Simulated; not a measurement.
**AgSnW in the AlB2 type: electron–phonon coupling and resistivity**

Aim: how strongly do electrons couple to phonons in AgSnW in the AlB2 type, and what resistivity does that give?

Method: DFT PBE, scalar-relativistic, plane waves, PAW; PAW set soft_1.

The structure was built from a prototype and need not be the compound's stable phase.

**1. The starting structure**

The structure is hexagonal, space group P-6m2 (No. 187). The conventional cell has a = 4.038 Å, b = 4.038 Å, c = 4.240 Å, α = 90.00°, β = 90.00°, γ = 120.00°. Nearest to W lie 6 Sn at 3.15 Å and 6 Ag at 3.15 Å. Nearest to Sn lie 3 Ag at 2.33 Å and 6 W at 3.15 Å. Ag has 3 Sn at 2.33 Å and 6 W at 3.15 Å nearest. Farther neighbours are not listed.

**2. Rough relaxation**

Large forces or a large pressure at the start call for a first relaxation with loose thresholds.

File input.yaml:

```yaml
crystal:
  lattice:
    - [4.03823, 0.0, 0.0]
    - [-2.01912, 3.49721, 0.0]
    - [0.0, 0.0, 4.24015]
  atoms:
    - { symbol: W, position: [0.0, 0.0, 0.0] }
    - { symbol: Sn, position: [0.33333333, 0.66666667, 0.5] }
    - { symbol: Ag, position: [0.66666667, 0.33333333, 0.5] }
kpoints:
  mp_grid: { grid: [6, 6, 6] }
hamiltonian:
  xc: pbe
  pseudopotentials: { kind: paw, paw: { folder: soft_1 } }
scf:
  occupations: { method: gaussian, width: 0.1 }
output:
  forces: true
  stress: true
  eigenvalues: true
relax:
  adjacent_minimum: "off"
  f_tol: 0.05
  max_steps: 80
  cell: { stress_tol: 0.5 }
```

Command:

```sh
$ dft run input.yaml --threads 4 --pin off --max-ram 12288MiB --backend cpu --events-out ev --progress --plain --runs-dir out
```

Numbers of over 12 decimals in the logs are rounded to 6 here.

What it wrote:

```text
The last accepted step is kept in <dir> (removed where the run ends without a failure and the disk answers)
Engine: dft, aarch64-unknown-linux-gnu
Pseudopotentials: kind: paw
Pseudopotential: W, paw, valence charge 14, recommended cutoff 420 eV (normal), soft_1/W.paw
Pseudopotential: Sn, paw, valence charge 14, recommended cutoff 420 eV (normal), soft_1/Sn.paw
Pseudopotential: Ag, paw, valence charge 19, recommended cutoff 420 eV (normal), soft_1/Ag.paw
Functional definition: PBE
  parameter kappa = 0.804
  parameter beta = 0.066725
  exchange = pbe_x(kappa = kappa, mu = beta*pi^2/3)
  correlation = pbe_c(beta = beta)
Crystal: 3 atoms, lattice volume = 59.882 Å³
Basis set: ecut = 420 eV, 1191 PW (Γ), exchange–correlation on 54×54×60 points (8 copies of the dense FFT grid, shifted against one another)
Bands: 29, of which v1, the nominal top of the filled ones, is band 24 counted from 1 (23 counted from 0)
Symmetry: 12 space group operations
Space group: P-6m2 (ITA 187), of the structure as read, at distance tolerance 3.9e-5 Å
k-points: 28 of 216 (time reversal used)
Non-local potential: W, projectors of the file, l = 0: 3, l = 1: 2, l = 2: 2, l = 3: 1
Non-local potential: Sn, projectors of the file, l = 0: 2, l = 1: 2, l = 2: 2, l = 3: 1
Non-local potential: Ag, projectors of the file, l = 0: 3, l = 1: 2, l = 2: 2, l = 3: 1
PAW form: soft (Blöchl's): semilocal exchange-correlation on the pseudo side does not see the compensation charge
PAW one-centre angular grid: W, 590 points (default); XC on 64 Gauss nodes
PAW one-centre angular grid: Sn, 590 points (default); XC on 64 Gauss nodes
PAW one-centre angular grid: Ag, 590 points (default); XC on 64 Gauss nodes
Initial density: superposition of atomic densities (chi_scale 0.1, normalization cell, long waves kept (reshape's long-wave potential 0.00 eV rms))
Initial wavefunctions: pseudopotential atomic-orbital guess
Functional: x = pbe(κ = 0.804, μ = 0.219515), c = pbe(β = 0.066725)
SCF iter   1: F=—  HF=-23996.213284 eV  |F-HF|=—  |Δ(HF+E_count)|=         —  Δρ=6.20e-2  dr2=3.81e0  ethr=3.10e-3  ⟨swp⟩=6.0  Hψ=3349  notcnv=0
preconditioner: auto → Kerker (q_TF=auto, 2.620 Å⁻¹)  [metal: Δε(μ)=0.054 eV  Ē_g=13.355 eV  σ=0.100 eV  W_gap=0.28  n_scr=20 (ndim 8)  ℏωp=26.7 eV  f_vac=0.000  D(μ)=2.68/eV (n_scr^D=20)]
SCF iter   2: F=—  HF=-23995.445252 eV  |F-HF|=—  |Δ(HF+E_count)|=   7.68e-1  Δρ=2.61e-2  dr2=5.95e-1  ethr=3.10e-3  ⟨swp⟩=2.3  Hψ=1450  notcnv=0  defer=14
SCF iter   3: F=—  HF=-23995.316280 eV  |F-HF|=—  |Δ(HF+E_count)|=   1.29e-1  Δρ=7.12e-3  dr2=1.99e-2  ethr=1.27e-3  ⟨swp⟩=2.0  Hψ=1068  notcnv=0  defer=14
SCF iter   4: F=—  HF=-23995.320042 eV  |F-HF|=—  |Δ(HF+E_count)|=   3.76e-3  Δρ=3.71e-3  dr2=7.72e-3  ethr=4.24e-5  ⟨swp⟩=2.0  Hψ=1179  notcnv=0  defer=14
SCF iter   5: F=—  HF=-23995.319284 eV  |F-HF|=—  |Δ(HF+E_count)|=   7.58e-4  Δρ=8.30e-4  dr2=3.93e-4  ethr=1.64e-5  ⟨swp⟩=2.4  Hψ=1344  notcnv=0  defer=13
SCF iter   6: F=—  HF=-23995.319343 eV  |F-HF|=—  |Δ(HF+E_count)|=   5.92e-5  Δρ=1.76e-4  dr2=1.87e-5  ethr=8.36e-7  ⟨swp⟩=2.1  Hψ=1035  notcnv=0  defer=13
SCF iter   7: F=—  HF=-23995.319335 eV  |F-HF|=—  |Δ(HF+E_count)|=   7.97e-6  Δρ=7.88e-5  dr2=3.99e-6  ethr=3.97e-8  ⟨swp⟩=2.0  Hψ=1226  notcnv=0  defer=13
SCF iter   8: F=—  HF=-23995.319335 eV  |F-HF|=—  |Δ(HF+E_count)|=   7.21e-7  Δρ=2.31e-5  dr2=5.79e-7  ethr=8.49e-9  ⟨swp⟩=2.8  Hψ=1494  notcnv=0  defer=13
SCF iter   9: F=-23995.319334 eV  HF=-23995.319334 eV  |F-HF|=1.67e-8  |Δ(HF+E_count)|=   7.55e-8  Δρ=6.36e-6  dr2=3.50e-8  ethr=2.13e-10  ⟨swp⟩=8.4  Hψ=3060  notcnv=0
SCF 1 converged in 9 iterations: F = -23995.319334 eV  dr2 = 3.50e-8
  greatest PAW one-centre occupation: 1.002 electrons in one spin orbital (limit 2), on the Ag atom at site 2 (counted from 0), in its partial waves of l = 0
relax step   1: F+E_penalty+E_count = -23995.31933443 eV  Δ(F+E_penalty+E_count) = +0.000e0 eV  max|allowed force component| = 1.110e-16 eV/Å  Δτ_max = 0.0000 Å  P = +12.027 GPa  Ω = 59.882 Å³  (9 SCF iters, dr2 threshold 1.00e-7 eV, accepted)
Crystal: 3 atoms, lattice volume = 61.823 Å³
Basis set: ecut = 420 eV, 1207 PW (Γ), exchange–correlation on 54×54×60 points (8 copies of the dense FFT grid, shifted against one another)
Initial density: handed on by an earlier stage of this run
Initial wavefunctions: those handed on with the density
iter 1 solved again at ethr=5.07e-5 eV; its pass at ethr=3.10e-3 eV (dr2=2.38e-2 eV) is discarded
SCF iter   1: F=—  HF=-23996.310385 eV  |F-HF|=—  |Δ(HF+E_count)|=         —  Δρ=6.13e-3  dr2=2.38e-2  ethr=5.07e-5  ⟨swp⟩=1.0  Hψ=4613  notcnv=0
preconditioner: auto → Kerker (q_TF=auto, 2.606 Å⁻¹)  [metal: Δε(μ)=0.044 eV  Ē_g=12.635 eV  σ=0.100 eV  W_gap=0.24  n_scr=20 (ndim 8)  ℏωp=26.3 eV  f_vac=0.000  D(μ)=3.92/eV (n_scr^D=40)]
SCF iter   2: F=—  HF=-23996.306756 eV  |F-HF|=—  |Δ(HF+E_count)|=   3.63e-3  Δρ=3.10e-3  dr2=5.30e-3  ethr=5.05e-5  ⟨swp⟩=2.0  Hψ=914  notcnv=0
SCF iter   3: F=—  HF=-23996.306621 eV  |F-HF|=—  |Δ(HF+E_count)|=   1.34e-4  Δρ=1.02e-3  dr2=6.32e-4  ethr=1.13e-5  ⟨swp⟩=1.4  Hψ=874  notcnv=0
SCF iter   4: F=—  HF=-23996.306637 eV  |F-HF|=—  |Δ(HF+E_count)|=   1.52e-5  Δρ=3.03e-4  dr2=8.29e-5  ethr=1.34e-6  ⟨swp⟩=2.0  Hψ=1074  notcnv=0
SCF iter   5: F=—  HF=-23996.306666 eV  |F-HF|=—  |Δ(HF+E_count)|=   2.93e-5  Δρ=1.03e-4  dr2=8.64e-6  ethr=1.76e-7  ⟨swp⟩=2.2  Hψ=1015  notcnv=0
SCF iter   6: F=—  HF=-23996.306665 eV  |F-HF|=—  |Δ(HF+E_count)|=   8.66e-7  Δρ=3.53e-5  dr2=1.09e-6  ethr=1.84e-8  ⟨swp⟩=2.1  Hψ=1010  notcnv=0
SCF iter   7: F=-23996.306665 eV  HF=-23996.306665 eV  |F-HF|=3.92e-8  |Δ(HF+E_count)|=   1.82e-7  Δρ=1.16e-5  dr2=1.05e-7  ethr=6.38e-10  ⟨swp⟩=6.1  Hψ=3322  notcnv=0
SCF 2 converged in 7 iterations: F = -23996.306665 eV  dr2 = 1.05e-7
relax step   2: F+E_penalty+E_count = -23996.30666479 eV  Δ(F+E_penalty+E_count) = -9.873e-1 eV  max|allowed force component| = 6.785e-17 eV/Å  Δτ_max = 0.0000 Å  P = +1.367 GPa  Ω = 61.823 Å³  energy of the carried Pulay correction = -9.749e-4 eV  (7 SCF iters, dr2 threshold 3.00e-7 eV, accepted)
Crystal: 3 atoms, lattice volume = 60.548 Å³
Basis set: ecut = 420 eV, 1195 PW (Γ), exchange–correlation on 54×54×60 points (8 copies of the dense FFT grid, shifted against one another)
iter 1 solved again at ethr=2.94e-5 eV; its pass at ethr=3.10e-3 eV (dr2=1.38e-2 eV) is discarded
SCF iter   1: F=—  HF=-23996.823709 eV  |F-HF|=—  |Δ(HF+E_count)|=         —  Δρ=4.22e-3  dr2=1.37e-2  ethr=2.94e-5  ⟨swp⟩=2.0  Hψ=4241  notcnv=0
[...]
relax step   5: F+E_penalty+E_count = -23997.68405914 eV  Δ(F+E_penalty+E_count) = -4.068e-1 eV  max|allowed force component| = 1.604e-16 eV/Å  Δτ_max = 0.0000 Å  P = +0.273 GPa  Ω = 57.323 Å³  energy of the carried Pulay correction = +2.444e-4 eV  (6 SCF iters, dr2 threshold 3.00e-7 eV, accepted)
relax step   6: F+E_penalty+E_count = -23998.14116968 eV  Δ(F+E_penalty+E_count) = -4.571e-1 eV  max|allowed force component| = 1.234e-16 eV/Å  Δτ_max = 0.0000 Å  P = +0.401 GPa  Ω = 55.940 Å³  energy of the carried Pulay correction = +6.234e-4 eV  (6 SCF iters, dr2 threshold 3.00e-7 eV, accepted)
relax step   7: F+E_penalty+E_count = -23998.50876274 eV  Δ(F+E_penalty+E_count) = -3.676e-1 eV  max|allowed force component| = 4.626e-17 eV/Å  Δτ_max = 0.0000 Å  P = +3.475 GPa  Ω = 53.951 Å³  energy of the carried Pulay correction = +1.294e-3 eV  (6 SCF iters, dr2 threshold 3.00e-7 eV, accepted)
relax step   8: F+E_penalty+E_count = -23998.63712489 eV  Δ(F+E_penalty+E_count) = -1.284e-1 eV  max|allowed force component| = 4.664e-17 eV/Å  Δτ_max = 0.0000 Å  P = +5.087 GPa  Ω = 53.250 Å³  energy of the carried Pulay correction = +1.391e-3 eV  (6 SCF iters, dr2 threshold 3.00e-7 eV, accepted)
relax step   9: F+E_penalty+E_count = -23998.63419104 eV  Δ(F+E_penalty+E_count) = +2.934e-3 eV  max|allowed force component| = 1.696e-17 eV/Å  Δτ_max = 0.0000 Å  P = -5.344 GPa  Ω = 56.920 Å³  energy of the carried Pulay correction = -1.495e-4 eV  (7 SCF iters, dr2 threshold 3.00e-7 eV, rejected (line search))
relax step  10: F+E_penalty+E_count = -23998.66855008 eV  Δ(F+E_penalty+E_count) = -3.143e-2 eV  max|allowed force component| = 7.324e-17 eV/Å  Δτ_max = 0.0000 Å  P = +1.533 GPa  Ω = 54.321 Å³  energy of the carried Pulay correction = +9.520e-4 eV  (7 SCF iters, accepted)
relax step  11: F+E_penalty+E_count = -23998.67144216 eV  Δ(F+E_penalty+E_count) = -2.892e-3 eV  max|allowed force component| = 2.390e-17 eV/Å  Δτ_max = 0.0000 Å  P = +0.024 GPa  Ω = 54.827 Å³  energy of the carried Pulay correction = +7.433e-4 eV  (6 SCF iters, dr2 threshold 3.00e-7 eV, accepted)
relax step  12: F+E_penalty+E_count = -23998.68858097 eV  Δ(F+E_penalty+E_count) = -1.714e-2 eV  max|allowed force component| = 2.698e-17 eV/Å  Δτ_max = 0.0000 Å  P = +0.587 GPa  Ω = 54.827 Å³  stress off target by 8.69e-1 GPa  SCF on the basis re-selected at this cell (its energy is not comparable with the rows above)  (6 SCF iters)
relax step  13: F+E_penalty+E_count = -23998.68932558 eV  Δ(F+E_penalty+E_count) = -7.446e-4 eV  max|allowed force component| = 1.388e-17 eV/Å  Δτ_max = 0.0000 Å  P = +0.059 GPa  Ω = 55.039 Å³  energy of the carried Pulay correction = -8.210e-5 eV  (6 SCF iters, dr2 threshold 3.00e-7 eV, accepted)
iter 1 solved again at ethr=4.22e-8 eV; its pass at ethr=3.10e-3 eV (dr2=1.98e-5 eV) is discarded
SCF iter   1: F=—  HF=-23998.689395 eV  |F-HF|=—  |Δ(HF+E_count)|=         —  Δρ=9.15e-6  dr2=8.26e-9  ethr=4.22e-8  ⟨swp⟩=4.4  Hψ=5570  notcnv=0
preconditioner: auto → none  [metal: Δε(μ)=0.024 eV  Ē_g=13.114 eV  σ=0.100 eV  W_gap=0.13  n_scr=8 (ndim 8)  ℏωp=27.9 eV  f_vac=0.000  D(μ)=2.15/eV (n_scr^D=8)]
SCF iter   2: F=—  HF=-23998.689406 eV  |F-HF|=—  |Δ(HF+E_count)|=   1.08e-5  Δρ=4.22e-6  dr2=2.05e-9  ethr=1.76e-11  ⟨swp⟩=2.4  Hψ=1512  notcnv=0
iter 3 did not close the SCF: its close was put off for the readings that it lacked (scf_convergence_deferred on its scf_iter line)
SCF iter   3: F=-23998.689406 eV  HF=-23998.689406 eV  |F-HF|=6.58e-10  |Δ(HF+E_count)|=   2.44e-9  Δρ=1.78e-6  dr2=2.25e-10  ethr=4.37e-12  ⟨swp⟩=2.2  Hψ=1102  notcnv=0
iter 4 did not close the SCF: its close was put off for the readings that it lacked (scf_convergence_deferred on its scf_iter line)
SCF iter   4: F=-23998.689406 eV  HF=-23998.689406 eV  |F-HF|=0.00e0  |Δ(HF+E_count)|=  7.09e-10  Δρ=1.38e-7  dr2=4.77e-12  ethr=1.00e-12  ⟨swp⟩=2.0  Hψ=1117  notcnv=0
iter 5 did not close the SCF: its close was put off for the readings that it lacked (scf_convergence_deferred on its scf_iter line)
SCF iter   5: F=-23998.689406 eV  HF=-23998.689406 eV  |F-HF|=3.64e-12  |Δ(HF+E_count)|=    0.00e0  Δρ=3.34e-8  dr2=2.87e-13  ethr=1.00e-12  ⟨swp⟩=1.0  Hψ=812  notcnv=0
iter 6 did not close the SCF: its close was put off for the readings that it lacked (scf_convergence_deferred on its scf_iter line)
SCF iter   6: F=-23998.689406 eV  HF=-23998.689406 eV  |F-HF|=3.64e-12  |Δ(HF+E_count)|=  3.64e-12  Δρ=8.30e-9  dr2=3.47e-14  ethr=1.00e-12  ⟨swp⟩=1.0  Hψ=812  notcnv=0
SCF iter   7: F=-23998.689406 eV  HF=-23998.689406 eV  |F-HF|=7.28e-12  |Δ(HF+E_count)|=  3.64e-12  Δρ=1.73e-9  dr2=1.15e-15  ethr=1.00e-12  ⟨swp⟩=1.0  Hψ=1736  notcnv=0
SCF 14 converged in 7 iterations: F = -23998.689406 eV  dr2 = 1.15e-15
relax step  14: F+E_penalty+E_count = -23998.68940594 eV  Δ(F+E_penalty+E_count) = -8.036e-5 eV  max|allowed force component| = 1.156e-17 eV/Å  Δτ_max = 0.0000 Å  P = +0.058 GPa  Ω = 55.039 Å³  stress off target by 8.27e-2 GPa  SCF on the basis re-selected at this cell (its energy is not comparable with the rows above)  (7 SCF iters)
basis re-selected at this cell: Δ(F+E_penalty+E_count) = -8.036e-5 eV, ΔP = -0.000 GPa vs the last step (what re-selecting the basis moved, of the pressure what is left beyond the Pulay correction that the steps carried, after the strain that the cell walked since its last selection, with what the two solves' SCF thresholds leave and, on support functions, any second-order correction that the steps lacked; it is no m [...]
SCF converged after 7 iterations
Free energy (F): -23998.689406 eV
Harris-Foulkes:  -23998.689406 eV  (|F-HF|=7.28e-12)
Internal energy: -23998.678669 eV  (E = F + TS)
E sigma→0 (E₀):  -23998.684037 eV
Entropy (-TS):   -0.010737 eV (-3.579 meV/atom)
Fermi energy:    17.673328 eV
--- Per-component energies (eV) ---
  E_band       = -378.604502
  E_kinetic    = 1056.380532
  E_local      = -3707.021547  (includes V_loc(G=0)·N_el)
  E_nonlocal   = 151.564284
  E_hartree    = 1808.882911
  E_xc         = -551.634145
  E_vxc        = -512.028984  (∫ρ·V_xc dr)
  E_paw        = -16902.619992  (= ΣΔE_a)
  E_vpaw       = -985.265420  (= ΣTr[D̂ρ^β])
  E_aug_tail   = 0.000813  (compensation charges beyond the density's cutoff)
  E_ewald      = -5854.231524
  E_smearing   = -0.010737  (= −TS)
  E_closure    = -0.000000  (closes the sum)
  Σ components = -23998.689406   (vs F -23998.689406, Δ=0.00e0)
--- Forces (eV/Å), atoms counted from 1 ---
  atom   1  W     -0.00000000     0.00000000     0.00000000
  atom   2  Sn     0.00000000     0.00000000     0.00000000
  atom   3  Ag    -0.00000000     0.00000000     0.00000000
  max |Σ_I F_I| component: 4.63e-17 eV/Å
--- Stress (GPa, compression-positive) ---
        0.082659       0.000000       0.000000
        0.000000       0.082659      -0.000000
        0.000000      -0.000000       0.009546
  P = ⅓ Tr σ = 0.0583 GPa (0.583 kbar)
--- Band table (eV; the first three rows and the last of 28) ---
  k-point 0: bands = [... 20 lower, 14.5711, 14.5711, 17.4800, 19.5714, 19.5714, 19.7260, 19.7260, 22.5520, ... 1 higher]
  k-point 1: bands = [... 20 lower, 15.2518, 15.3148, 17.7566, 17.8114, 17.8114, 21.1411, 21.5230, 21.5230, ... 1 higher]
  k-point 2: bands = [... 20 lower, 16.5126, 16.5126, 16.6649, 16.6649, 18.5609, 19.8450, 21.3331, 21.3331, ... 1 higher]
  k-point 27: bands = [... 20 lower, 15.2045, 16.2695, 16.5471, 17.9077, 18.6277, 19.1722, 19.2584, 21.1963, ... 1 higher]
--- Relaxed structure (12 steps of the walk, 11 accepted, 2 SCFs on fresh bases) ---
  F+E_penalty+E_count = -23998.68940594 eV   max|allowed force component| = 1.156e-17 eV/Å   (the final SCF, on the basis selected at the relaxed cell)
  cell:  # Å, volume = 55.0390 Å³
    - [4.717530, 3.3723524897921427e-6, 0.0]
    - [-2.358768, 4.085499, 0.0]
    - [0.0, 0.0, 2.855685]
  atoms:
    - { symbol: W, position: [0, 0, 0.0] }
    - { symbol: Sn, position: [0.333333, 0.666667, 0.500000] }
    - { symbol: Ag, position: [0.666667, 0.333333, 0.500000] }
```

The job ended after 22 s (4 threads of Arm Neoverse V1, shared host; peak memory 0.42 GiB).

The steps of the relaxation:

```
step  energy less that of the first step (eV)  largest force component (eV/Å)  pressure (GPa)  volume (Å³)
   1                                   0.0000                          0.0000           12.03        59.88
   2                                  -0.9873                          0.0000            1.37        61.82
   3                                  -1.5025                          0.0000            0.18        60.55
   4                                  -1.9579                          0.0000           -0.22        59.04
   5                                  -2.3647                          0.0000            0.27        57.32
   6                                  -2.8218                          0.0000            0.40        55.94
   7                                  -3.1894                          0.0000            3.48        53.95
   8                                  -3.3178                          0.0000            5.09        53.25
   9                                  -3.3149                          0.0000           -5.34        56.92
  10                                  -3.3492                          0.0000            1.53        54.32
  11                                  -3.3521                          0.0000            0.02        54.83
 12*                                  -3.3692                          0.0000            0.59        54.83
  13                                  -3.3700                          0.0000            0.06        55.04
 14*                                  -3.3701                          0.0000            0.06        55.04
```

Relaxation steps marked * repeat the geometry before them on a plane-wave basis chosen anew for their cell, so energy and pressure can jump there. Relaxation step 9 was tried and not accepted.

Forces are held to the 12 operations that the run works with; a distortion that breaks them can't arise in this run.

```
     cell as run  before  after   change
           a (Å)   4.038  4.718  +16.8 %
           b (Å)   4.038  4.718  +16.8 %
           c (Å)   4.240  2.856  -32.7 %
volume (Å³/atom)   19.96  18.35   -8.1 %
```

The relaxed structure:

```xyz
3
Lattice="4.7175 0.0000 0.0000 -2.3588 4.0855 0.0000 0.0000 0.0000 2.8557" Properties=species:S:1:pos:R:3 pbc="T T T"
W     0.0000    0.0000    0.0000
Sn    0.0000    2.7237    1.4278
Ag    2.3588    1.3618    1.4278
```

This step gave:

```yaml
pressure: 0.05829 GPa
volume_per_atom: 18.35 Å³/atom
metallic_on_mesh: yes
gap_on_the_k_mesh: 0 eV
```

The largest force is now zero by symmetry and the largest stress component 0.083 GPa.

**3. Relaxing cell and atoms**

The structure is brought to rest under this functional.

input.yaml, the sections that differ from step 2:

```yaml
crystal:
  lattice:
    - [4.7175297827, 3.3724e-06, 0.0]
    - [-2.3587678119, 4.0854989487, 0.0]
    - [0.0, 0.0, 2.8556848109]
  atoms:
    - { symbol: W, position: [0.0, 0.0, 0.0] }
    - { symbol: Sn, position: [0.3333333333, 0.6666666667, 0.5] }
    - { symbol: Ag, position: [0.6666666667, 0.3333333333, 0.5] }
kpoints:
  mp_grid: { grid: [9, 9, 10] }
relax:
  adjacent_minimum: "off"
  f_tol: 0.005
  max_steps: 80
  cell: { stress_tol: 0.05 }
# hamiltonian, scf, output: as in step 2
```

What it wrote:

```text
[the first part of the log is left out]
  E_vxc        = -512.030319  (∫ρ·V_xc dr)
  E_paw        = -16902.646189  (= ΣΔE_a)
  E_vpaw       = -985.301746  (= ΣTr[D̂ρ^β])
  E_aug_tail   = 0.000813  (compensation charges beyond the density's cutoff)
  E_ewald      = -5853.335865
  E_smearing   = -0.011023  (= −TS)
  E_closure    = 0.000000  (closes the sum)
  Σ components = -23998.691901   (vs F -23998.691901, Δ=0.00e0)
[...]
--- Stress (GPa, compression-positive) ---
        0.000997      -0.000000       0.000000
       -0.000000       0.000997       0.000000
        0.000000       0.000000      -0.000883
  P = ⅓ Tr σ = 0.0004 GPa (0.004 kbar)
--- Band table (eV; the first three rows and the last of 72) ---
[...]
--- Relaxed structure (3 steps of the walk, 2 accepted, 1 SCFs on fresh bases) ---
[...]
cell:  # Å, volume = 55.0639 Å³
    - [4.717201, 3.3721453797447747e-6, 0]
    - [-2.358603, 4.085214, 0]
    - [0, 0, 2.857377]
  atoms:
    - { symbol: W, position: [0, 0, 0] }
    - { symbol: Sn, position: [0.333333, 0.666667, 0.500000] }
    - { symbol: Ag, position: [0.666667, 0.333333, 0.500000] }
```

Run time: 15 s. Hardware: 4 threads; peak memory 0.48 GiB; 57 s of CPU time.

Little changed from the start: no atom moved by 0.005 Å and no cell edge by 0.1 %.

Numbers from this step:

| Quantity | Value |
| --- | --- |
| pressure | 3.70e-4 GPa |

The largest force is now zero by symmetry and the largest stress component 1.0e-3 GPa.

[end of part 1 of 4]

[Logs are printed without paths, hosts, clocks, repeated set-up lines and the standing remarks that a program may print on its own settings, such as how far it seeks lower states.]

[Hosts, paths, dates, database ids (printed as entryN), source tags and the programs' standing remarks are cut or masked in the printed files.]
